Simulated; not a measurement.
# Ir(100) / 2 layers LiF / Pd(100): current against voltage

Aim: the current through Ir(100) / 2 layers LiF / Pd(100) against voltage, with the density solved under bias.

Calculated with an electronic-structure code; plane-wave DFT, PBE+D3(BJ), PAW files; relaxation of a short slab with its lowest layers held; PAW set soft_1, in the first sound run; inputs show where later runs differ.

## (1) Starting point

The cell holds 12 atoms: 4 Ir, 2 F, 2 Li and 4 Pd. Its edges and angles: a = 2.715 Å, b = 2.715 Å, c = 34.659 Å, α = 90.0°, β = 90.0°, γ = 90.0°. It derives from LiF and Ir and Pd. Vacuum lies along c.

## (2) Relaxing the junction's middle

The distances at the junction aren't known in advance. A short slab of four layers a side finds them cheaply; its lowest layers are held. D3(BJ) dispersion is added in case the barrier binds weakly; it also acts between the metal's atoms, where it tends to overbind.

File input.yaml:

```yaml
crystal:
  lattice:
    - [2.7148657757, 0.0, 0.0]
    - [0.0, 2.7148657757, 0.0]
    - [0.0, 0.0, 34.6588247479]
  atoms:
    - { symbol: Ir, position: [0.5, 0.5, 0.1731160835] }
    - { symbol: Ir, position: [0.0, 0.0, 0.2285045745] }
    - { symbol: Ir, position: [0.5, 0.5, 0.2838930654] }
    - { symbol: Ir, position: [0.0, 0.0, 0.3392815563] }
    - { symbol: F, position: [0.0, 0.0, 0.42295433] }
    - { symbol: Li, position: [0.5, 0.5, 0.42295433] }
    - { symbol: F, position: [0.5, 0.5, 0.4838575638] }
    - { symbol: Li, position: [0.0, 0.0, 0.4838575638] }
    - { symbol: Pd, position: [0.5, 0.5, 0.5675303375] }
    - { symbol: Pd, position: [0.0, 0.0, 0.6251288499] }
    - { symbol: Pd, position: [0.5, 0.5, 0.6827273623] }
    - { symbol: Pd, position: [0.0, 0.0, 0.7403258747] }
kpoints:
  mp_grid: { grid: [9, 9, 1] }
hamiltonian:
  xc: pbe
  dispersion: d3bj
  pseudopotentials: { kind: paw, paw: { folder: soft_1 } }
scf:
  occupations: { method: fermi_dirac, width: 0.1 }
relax:
  f_tol: 0.03
  max_steps: 80
  constraints: [{ sites: [0, 1] }]
output:
  write_potential: true
  write_density: true
  volumetric_format: npy
```

Launch:

```sh
> dft run input.yaml --threads 4 --pin off --max-ram 15360MiB --backend cpu --events-out ev --progress --plain --runs-dir out
```

Numbers of over 12 decimals in the logs are rounded to 6 here.

The log of the run:

```text
Engine: dft, aarch64-unknown-linux-gnu
Pseudopotentials: kind: paw
Pseudopotential: Ir, paw, valence charge 17, recommended cutoff 420 eV (normal), soft_1/Ir.paw
Pseudopotential: F, paw, valence charge 7, recommended cutoff 420 eV (normal), soft_1/F.paw
Pseudopotential: Li, paw, valence charge 3, recommended cutoff 420 eV (normal), soft_1/Li.paw
Pseudopotential: Pd, paw, valence charge 18, recommended cutoff 420 eV (normal), soft_1/Pd.paw
Functional definition: PBE
  parameter kappa = 0.804
  parameter beta = 0.066725
  exchange = pbe_x(kappa = kappa, mu = beta*pi^2/3)
  correlation = pbe_c(beta = beta)
Crystal: 12 atoms, lattice volume = 255.453 Å³
Basis set: ecut = 420 eV, 5103 PW (Γ), exchange–correlation on 40×40×480 points (8 copies of the dense FFT grid, shifted against one another)
Bands: 96, of which v1, the nominal top of the filled ones, is band 80 counted from 1 (79 counted from 0)
Symmetry: 8 space group operations
Space group: P4mm (ITA 99), of the structure as read, at distance tolerance 6.3e-5 Å
k-points: 15 of 81
Non-local potential: Ir, projectors of the file, l = 0: 3, l = 1: 2, l = 2: 2, l = 3: 1
Non-local potential: F, projectors of the file, l = 0: 2, l = 1: 2, l = 2: 1
Non-local potential: Li, projectors of the file, l = 0: 3, l = 1: 2, l = 2: 1
Non-local potential: Pd, projectors of the file, l = 0: 2, l = 1: 2, l = 2: 2, l = 3: 1
PAW form: soft (Blöchl's): semilocal exchange-correlation on the pseudo side does not see the compensation charge
PAW one-centre angular grid: Ir, 590 points (default); XC on 64 Gauss nodes
PAW one-centre angular grid: F, 110 points (default); XC on 64 Gauss nodes
PAW one-centre angular grid: Li, 110 points (default); XC on 96 Gauss nodes
PAW one-centre angular grid: Pd, 590 points (default); XC on 64 Gauss nodes
Initial density: superposition of atomic densities (neutral atoms: chi_scale 0, normalization atom)
Initial wavefunctions: pseudopotential atomic-orbital guess
Functional: x = pbe(κ = 0.804, μ = 0.219515), c = pbe(β = 0.066725)
SCF iter   1: F=—  HF=-77701.642314 eV  |F-HF|=—  |Δ(HF+E_count)|=         —  Δρ=2.38e-1  dr2=6.03e3  ethr=3.10e-3  ⟨swp⟩=8.0  Hψ=6102  notcnv=0  defer=8
preconditioner: auto → LDOS  [metal: Δε(μ)=0.019 eV  Ē_g=7.840 eV  σ=0.100 eV  W_gap=0.05  n_scr=70 (ndim 8)  ℏωp=21.8 eV  f_vac=0.344  D(μ)=9.30/eV (n_scr^D=80)  β→1.0]
SCF iter   2: F=—  HF=-77710.100178 eV  |F-HF|=—  |Δ(HF+E_count)|=    8.46e0  Δρ=2.02e-1  dr2=3.36e3  ethr=3.10e-3  ⟨swp⟩=4.1  Hψ=4019  notcnv=0  defer=23
SCF iter   3: F=—  HF=-77684.111809 eV  |F-HF|=—  |Δ(HF+E_count)|=    2.60e1  Δρ=1.10e-1  dr2=1.30e3  ethr=3.10e-3  ⟨swp⟩=4.3  Hψ=3574  notcnv=0  defer=19
SCF iter   4: F=—  HF=-77674.326906 eV  |F-HF|=—  |Δ(HF+E_count)|=    9.78e0  Δρ=5.30e-2  dr2=3.71e2  ethr=3.10e-3  ⟨swp⟩=2.6  Hψ=2888  notcnv=0  defer=28
SCF iter   5: F=—  HF=-77672.776345 eV  |F-HF|=—  |Δ(HF+E_count)|=    1.55e0  Δρ=4.36e-2  dr2=2.42e2  ethr=3.10e-3  ⟨swp⟩=2.2  Hψ=1824  notcnv=0  defer=47
SCF iter   6: F=—  HF=-77672.266109 eV  |F-HF|=—  |Δ(HF+E_count)|=   5.10e-1  Δρ=1.76e-2  dr2=2.95e1  ethr=3.10e-3  ⟨swp⟩=1.5  Hψ=1683  notcnv=0  defer=47
SCF iter   7: F=—  HF=-77672.175146 eV  |F-HF|=—  |Δ(HF+E_count)|=   9.10e-2  Δρ=3.46e-3  dr2=4.47e-1  ethr=3.10e-3  ⟨swp⟩=1.9  Hψ=1422  notcnv=0  defer=47
SCF iter   8: F=—  HF=-77672.170598 eV  |F-HF|=—  |Δ(HF+E_count)|=   4.55e-3  Δρ=1.26e-3  dr2=3.48e-2  ethr=2.79e-4  ⟨swp⟩=2.1  Hψ=2072  notcnv=0  defer=51
SCF iter   9: F=—  HF=-77672.169515 eV  |F-HF|=—  |Δ(HF+E_count)|=   1.08e-3  Δρ=4.31e-4  dr2=1.98e-3  ethr=2.18e-5  ⟨swp⟩=1.9  Hψ=2000  notcnv=0  defer=51
SCF iter  10: F=—  HF=-77672.169564 eV  |F-HF|=—  |Δ(HF+E_count)|=   4.94e-5  Δρ=2.18e-4  dr2=2.06e-3  ethr=1.24e-6  ⟨swp⟩=1.9  Hψ=1693  notcnv=0  defer=51
SCF iter  11: F=—  HF=-77672.169572 eV  |F-HF|=—  |Δ(HF+E_count)|=   7.46e-6  Δρ=1.86e-4  dr2=3.26e-3  ethr=1.24e-6  ⟨swp⟩=1.1  Hψ=1397  notcnv=0  defer=51
SCF iter  12: F=—  HF=-77672.169569 eV  |F-HF|=—  |Δ(HF+E_count)|=   2.71e-6  Δρ=9.88e-5  dr2=1.02e-3  ethr=1.24e-6  ⟨swp⟩=1.1  Hψ=1420  notcnv=0  defer=51
SCF iter  13: F=—  HF=-77672.169567 eV  |F-HF|=—  |Δ(HF+E_count)|=   2.15e-6  Δρ=4.19e-5  dr2=8.02e-5  ethr=6.39e-7  ⟨swp⟩=1.1  Hψ=1449  notcnv=0  defer=51
SCF iter  14: F=-77672.169562 eV  HF=-77672.169567 eV  |F-HF|=5.20e-6  |Δ(HF+E_count)|=   1.45e-7  Δρ=1.60e-5  dr2=5.50e-6  ethr=1.41e-8  ⟨swp⟩=11.9  Hψ=11509  notcnv=0
SCF 1 converged in 14 iterations: F = -77672.169562 eV  dr2 = 5.50e-6
  Residual-converged pass: ⟨swp⟩=1.0  Hψ=1500  notcnv=0  max |occ|·‖R‖ = 7.0e-9 eV (tolerance 1.0e-8 eV)  dr2=5.50e-6  dr2_onsite=3.09e-8  max |Δocc| = 5.1e-11
  greatest PAW one-centre occupation: 1.000 electrons in one spin orbital (limit 2), on the Ir atom at site 2 (counted from 0), in its partial waves of l = 0
relax step   1: F+E_penalty+E_count = -77672.16956204 eV  Δ(F+E_penalty+E_count) = +0.000e0 eV  max|allowed force component| = 7.973e-1 eV/Å  Δτ_max = 0.0000 Å  (14 SCF iters, dr2 threshold 2.25e-5 eV, accepted)
Initial density: handed on by an earlier stage of this run
Initial wavefunctions: those handed on with the density
SCF iter   1: F=—  HF=-77672.419451 eV  |F-HF|=—  |Δ(HF+E_count)|=         —  Δρ=1.97e-2  dr2=5.16e0  ethr=3.10e-3  ⟨swp⟩=5.3  Hψ=4337  notcnv=0  defer=16
preconditioner: auto → LDOS  [metal: Δε(μ)=0.002 eV  Ē_g=8.051 eV  σ=0.100 eV  W_gap=0.01  n_scr=70 (ndim 8)  ℏωp=22.3 eV  f_vac=0.351  D(μ)=14.62/eV (n_scr^D=134)  β→1.0]
SCF iter   2: F=—  HF=-77672.343781 eV  |F-HF|=—  |Δ(HF+E_count)|=   7.57e-2  Δρ=1.17e-2  dr2=1.05e0  ethr=3.10e-3  ⟨swp⟩=2.2  Hψ=2349  notcnv=0  defer=45
SCF iter   3: F=—  HF=-77672.204591 eV  |F-HF|=—  |Δ(HF+E_count)|=   1.39e-1  Δρ=4.76e-3  dr2=7.77e-2  ethr=6.54e-4  ⟨swp⟩=2.5  Hψ=2205  notcnv=0  defer=54
SCF iter   4: F=—  HF=-77672.190152 eV  |F-HF|=—  |Δ(HF+E_count)|=   1.44e-2  Δρ=7.92e-4  dr2=7.76e-3  ethr=4.85e-5  ⟨swp⟩=2.3  Hψ=2468  notcnv=0  defer=49
SCF iter   5: F=—  HF=-77672.189956 eV  |F-HF|=—  |Δ(HF+E_count)|=   1.96e-4  Δρ=4.20e-4  dr2=1.19e-3  ethr=4.85e-6  ⟨swp⟩=2.0  Hψ=1900  notcnv=0  defer=49
SCF iter   6: F=—  HF=-77672.189925 eV  |F-HF|=—  |Δ(HF+E_count)|=   3.17e-5  Δρ=2.52e-4  dr2=4.16e-4  ethr=7.44e-7  ⟨swp⟩=2.0  Hψ=1799  notcnv=0  defer=49
SCF iter   7: F=—  HF=-77672.189910 eV  |F-HF|=—  |Δ(HF+E_count)|=   1.45e-5  Δρ=1.56e-4  dr2=1.45e-4  ethr=2.60e-7  ⟨swp⟩=1.5  Hψ=1441  notcnv=0  defer=49
SCF iter   8: F=-77672.189878 eV  HF=-77672.189904 eV  |F-HF|=2.65e-5  |Δ(HF+E_count)|=   5.84e-6  Δρ=5.23e-5  dr2=2.89e-5  ethr=2.48e-8  ⟨swp⟩=11.9  Hψ=12912  notcnv=0
SCF 2 converged in 8 iterations: F = -77672.189878 eV  dr2 = 2.89e-5
[...]
SCF iter   3: F=—  HF=-77672.250699 eV  |F-HF|=—  |Δ(HF+E_count)|=   4.94e-2  Δρ=5.07e-3  dr2=8.95e-2  ethr=3.05e-4  ⟨swp⟩=2.1  Hψ=2481  notcnv=0  defer=48
SCF iter   4: F=—  HF=-77672.231535 eV  |F-HF|=—  |Δ(HF+E_count)|=   1.92e-2  Δρ=9.73e-4  dr2=3.28e-3  ethr=5.59e-5  ⟨swp⟩=2.3  Hψ=2393  notcnv=0  defer=48
SCF iter   5: F=—  HF=-77672.230814 eV  |F-HF|=—  |Δ(HF+E_count)|=   7.21e-4  Δρ=3.81e-4  dr2=6.11e-4  ethr=2.05e-6  ⟨swp⟩=2.0  Hψ=2245  notcnv=0  defer=46
SCF iter   6: F=—  HF=-77672.230780 eV  |F-HF|=—  |Δ(HF+E_count)|=   3.34e-5  Δρ=1.73e-4  dr2=1.89e-4  ethr=3.82e-7  ⟨swp⟩=2.1  Hψ=2341  notcnv=0  defer=46
SCF iter   7: F=-77672.230730 eV  HF=-77672.230772 eV  |F-HF|=4.28e-5  |Δ(HF+E_count)|=   8.02e-6  Δρ=8.79e-5  dr2=4.85e-5  ethr=3.27e-8  ⟨swp⟩=11.6  Hψ=13133  notcnv=0
SCF 3 converged in 7 iterations: F = -77672.230730 eV  dr2 = 4.85e-5
relax step   3: F+E_penalty+E_count = -77672.23072956 eV  Δ(F+E_penalty+E_count) = -4.085e-2 eV  max|allowed force component| = 1.871e-1 eV/Å  Δτ_max = 0.1404 Å  (7 SCF iters, dr2 threshold 5.24e-5 eV, accepted)
[...]
relax step   4: F+E_penalty+E_count = -77672.24075448 eV  Δ(F+E_penalty+E_count) = -1.002e-2 eV  max|allowed force component| = 8.930e-2 eV/Å  Δτ_max = 0.1345 Å  (9 SCF iters, dr2 threshold 2.19e-6 eV, accepted)
[...]
relax step   5: F+E_penalty+E_count = -77672.24446672 eV  Δ(F+E_penalty+E_count) = -3.712e-3 eV  max|allowed force component| = 6.260e-2 eV/Å  Δτ_max = 0.1094 Å  (10 SCF iters, accepted)
[...]
relax step   6: F+E_penalty+E_count = -77672.24519629 eV  Δ(F+E_penalty+E_count) = -7.296e-4 eV  max|allowed force component| = 3.963e-2 eV/Å  Δτ_max = 0.0141 Å  (9 SCF iters, accepted)
[...]
relax step   7: F+E_penalty+E_count = -77672.24636228 eV  Δ(F+E_penalty+E_count) = -1.166e-3 eV  max|allowed force component| = 2.118e-2 eV/Å  Δτ_max = 0.0327 Å  (8 SCF iters, accepted)
[...]
relax step   8: F+E_penalty+E_count = -77672.24688458 eV  Δ(F+E_penalty+E_count) = -5.223e-4 eV  max|allowed force component| = 4.250e-2 eV/Å  Δτ_max = 0.0798 Å  (12 SCF iters, accepted)
SCF iter   1: F=—  HF=-77672.248416 eV  |F-HF|=—  |Δ(HF+E_count)|=         —  Δρ=1.21e-3  dr2=4.25e-3  ethr=3.06e-5  ⟨swp⟩=3.1  Hψ=2887  notcnv=0  defer=50
preconditioner: auto → LDOS  [metal: Δε(μ)=0.009 eV  Ē_g=8.116 eV  σ=0.100 eV  W_gap=0.02  n_scr=70 (ndim 8)  ℏωp=22.3 eV  f_vac=0.358  D(μ)=14.62/eV (n_scr^D=134)  β→1.0]
SCF iter   2: F=—  HF=-77672.247715 eV  |F-HF|=—  |Δ(HF+E_count)|=   7.01e-4  Δρ=7.88e-4  dr2=3.95e-3  ethr=2.66e-6  ⟨swp⟩=2.3  Hψ=2587  notcnv=0  defer=49
SCF iter   3: F=—  HF=-77672.247143 eV  |F-HF|=—  |Δ(HF+E_count)|=   5.72e-4  Δρ=2.36e-4  dr2=3.38e-4  ethr=2.47e-6  ⟨swp⟩=2.0  Hψ=2108  notcnv=0  defer=49
SCF iter   4: F=—  HF=-77672.247125 eV  |F-HF|=—  |Δ(HF+E_count)|=   1.84e-5  Δρ=1.08e-4  dr2=7.87e-5  ethr=2.11e-7  ⟨swp⟩=3.0  Hψ=2317  notcnv=0  defer=49
SCF iter   5: F=—  HF=-77672.247256 eV  |F-HF|=—  |Δ(HF+E_count)|=   1.31e-4  Δρ=4.01e-5  dr2=1.06e-5  ethr=4.92e-8  ⟨swp⟩=2.1  Hψ=2095  notcnv=0  defer=49
SCF iter   6: F=—  HF=-77672.247255 eV  |F-HF|=—  |Δ(HF+E_count)|=   1.06e-6  Δρ=1.63e-5  dr2=2.59e-6  ethr=6.63e-9  ⟨swp⟩=2.0  Hψ=2001  notcnv=0  defer=49
SCF iter   7: F=—  HF=-77672.247255 eV  |F-HF|=—  |Δ(HF+E_count)|=   4.09e-8  Δρ=9.29e-6  dr2=5.44e-7  ethr=1.62e-9  ⟨swp⟩=1.6  Hψ=1600  notcnv=0  defer=49
SCF iter   8: F=—  HF=-77672.247255 eV  |F-HF|=—  |Δ(HF+E_count)|=   1.48e-8  Δρ=5.07e-6  dr2=1.50e-7  ethr=3.40e-10  ⟨swp⟩=2.0  Hψ=1772  notcnv=0  defer=49
SCF iter   9: F=-77672.247255 eV  HF=-77672.247255 eV  |F-HF|=2.49e-8  |Δ(HF+E_count)|=   3.02e-8  Δρ=2.12e-6  dr2=4.28e-8  ethr=6.25e-11  ⟨swp⟩=10.1  Hψ=9548  notcnv=0
SCF 9 converged in 9 iterations: F = -77672.247255 eV  dr2 = 4.28e-8
relax step   9: F+E_penalty+E_count = -77672.24725516 eV  Δ(F+E_penalty+E_count) = -3.706e-4 eV  max|allowed force component| = 1.113e-2 eV/Å  Δτ_max = 0.0208 Å  (9 SCF iters, accepted)
NSCF: frozen V_eff on 15 k-points
the band table was solved once a step of the walk had ended and its energy, with any forces and stress, was formed, with the checks that follow a solve (7226 applications of the Hamiltonian). They found nothing against the state; the energy, forces and stress were not computed again (output.eigenvalues in the input reference)
WARN: The output density's exchange-correlation potential varies sharply where the density is thin. Do not read a vacuum level from v_tot or v_xc, or from such a field of the output density. On a cell that repeats whose density bears no net charge and no dipole along the vacuum's axis use v_es (v_loc + v_h of the components); under efield.dipole_correction with no amplitude use v_es + v_field, which holds any externa [...]
SCF converged after 9 iterations
Free energy (F): -77672.247255 eV
Harris-Foulkes:  -77672.247255 eV  (|F-HF|=2.49e-8)
Internal energy: -77671.787679 eV  (E = F + TS)
E sigma→0 (E₀):  -77672.017467 eV
Entropy (-TS):   -0.459576 eV (-38.298 meV/atom)
Fermi energy:    8.601642 eV
--- Per-component energies (eV) ---
  E_band       = -2965.687253
  E_kinetic    = 4384.757086
  E_local      = -242722.955067  (includes V_loc(G=0)·N_el)
  E_nonlocal   = 2380.864742
  E_hartree    = 118974.750324
  E_xc         = -1644.726636
  E_vxc        = -1944.752428  (∫ρ·V_xc dr)
  E_paw        = -52764.511344  (= ΣΔE_a)
  E_vpaw       = -3013.124956  (= ΣTr[D̂ρ^β])
  E_aug_tail   = 0.004228  (compensation charges beyond the density's cutoff)
  E_ewald      = 93725.177428
  E_disp       = -5.148442  (pairwise vdW)
  E_smearing   = -0.459576  (= −TS)
  E_closure    = -0.000000  (closes the sum)
  Σ components = -77672.247255   (vs F -77672.247255, Δ=0.00e0)
--- Forces (eV/Å), atoms counted from 1 ---
  atom   1  Ir     0.00000000    -0.00000000     0.80836475
  atom   2  Ir    -0.00000000     0.00000000    -0.81826582
  atom   3  Ir    -0.00000000    -0.00000000    -0.00188117
  atom   4  Ir     0.00000000     0.00000000     0.01113130
  atom   5  F      0.00000000     0.00000000     0.00390745
  atom   6  Li    -0.00000000     0.00000000    -0.00786635
  atom   7  F     -0.00000000    -0.00000000    -0.00411157
  atom   8  Li     0.00000000    -0.00000000     0.00456518
  atom   9  Pd     0.00000000     0.00000000     0.00365267
  atom  10  Pd     0.00000000     0.00000000     0.00101355
  atom  11  Pd    -0.00000000     0.00000000    -0.00049768
  atom  12  Pd    -0.00000000    -0.00000000    -0.00004749
  max |Σ_I F_I| component: 3.52e-5 eV/Å
--- Band table (eV; the first three rows and the last of 15) ---
  k-point 0: bands = [... 76 lower, 8.0703, 8.4428, 8.4738, 8.4764, 8.4764, 8.6115, 8.6974, 8.6974, ... 12 higher]
  k-point 1: bands = [... 76 lower, 7.7569, 7.8252, 8.2556, 8.2768, 8.4744, 8.4915, 8.6669, 8.7429, ... 12 higher]
  k-point 2: bands = [... 76 lower, 7.7201, 7.8329, 7.9699, 8.0973, 8.5059, 8.5159, 8.6698, 8.7224, ... 12 higher]
  k-point 14: bands = [... 76 lower, 9.0980, 9.1597, 9.3906, 9.8018, 10.2793, 10.5139, 11.1950, 12.4435, ... 12 higher]
--- Relaxed structure (9 steps of the walk, 9 accepted, 0 SCFs on fresh bases) ---
  F+E_penalty+E_count = -77672.24725516 eV   max|allowed force component| = 1.113e-2 eV/Å
  atoms:
    - { symbol: Ir, position: [0.500000, 0.500000, 0.1731160835] }
    - { symbol: Ir, position: [0.0, 0.0, 0.228505] }
    - { symbol: Ir, position: [0.500000, 0.500000, 0.284437] }
    - { symbol: Ir, position: [-4.080914689401422e-18, 0, 0.337636] }
    - { symbol: F, position: [-8.546380545971287e-18, 0, 0.419509] }
    - { symbol: Li, position: [0.500000, 0.500000, 0.415362] }
    - { symbol: F, position: [0.500000, 0.500000, 0.479422] }
    - { symbol: Li, position: [-1.6599058466813533e-17, 0, 0.477165] }
    - { symbol: Pd, position: [0.500000, 0.500000, 0.552594] }
    - { symbol: Pd, position: [-3.7665711586095753e-17, 0, 0.609943] }
    - { symbol: Pd, position: [0.500000, 0.500000, 0.667214] }
    - { symbol: Pd, position: [-3.94055771061462e-17, 0, 0.724439] }
```

Elapsed: 1.9 min, on 4 threads of Arm Neoverse V1, shared host; peak memory 0.97 GiB.

This run has no spin polarisation, although Ir can carry a moment.

Step by step:

```csv
step,energy less that of the first step (eV),largest force component (eV/Å)
1,0.0000,0.7973
2,-0.0203,0.9153
3,-0.0612,0.1871
4,-0.0712,0.0893
5,-0.0749,0.0626
6,-0.0756,0.0396
7,-0.0768,0.0212
8,-0.0773,0.0425
9,-0.0777,0.0111
```

Forces are held to the 8 operations that the run works with; a distortion that breaks them can't arise in this run.

The atoms that moved most (Å):

```csv
atom,dx,dy,dz,length
Pd12,0.000,0.000,-0.551,0.551
Pd11,0.000,0.000,-0.538,0.538
Pd10,0.000,0.000,-0.526,0.526
Pd9,0.000,0.000,-0.518,0.518
Li6,0.000,0.000,-0.263,0.263
Li8,0.000,0.000,-0.232,0.232
F7,0.000,0.000,-0.154,0.154
F5,0.000,0.000,-0.119,0.119
```

Numbers from this step:

```
free energy             : -77672.2473 eV
energy at zero smearing : -77672.0175 eV
Fermi energy            : 8.602 eV
```

The largest force component on a free atom ends at 0.011 eV/Å, under the tolerance of 0.03, after 9 steps.

(Continued in part 2 of 2.)

[Logs are printed without paths, hosts, clocks, repeated set-up lines and the standing remarks that a program may print on its own settings, such as how far it seeks lower states.]

[Hosts, paths, dates, database ids (printed as entryN), source tags and the programs' standing remarks are cut or masked in the printed files.]
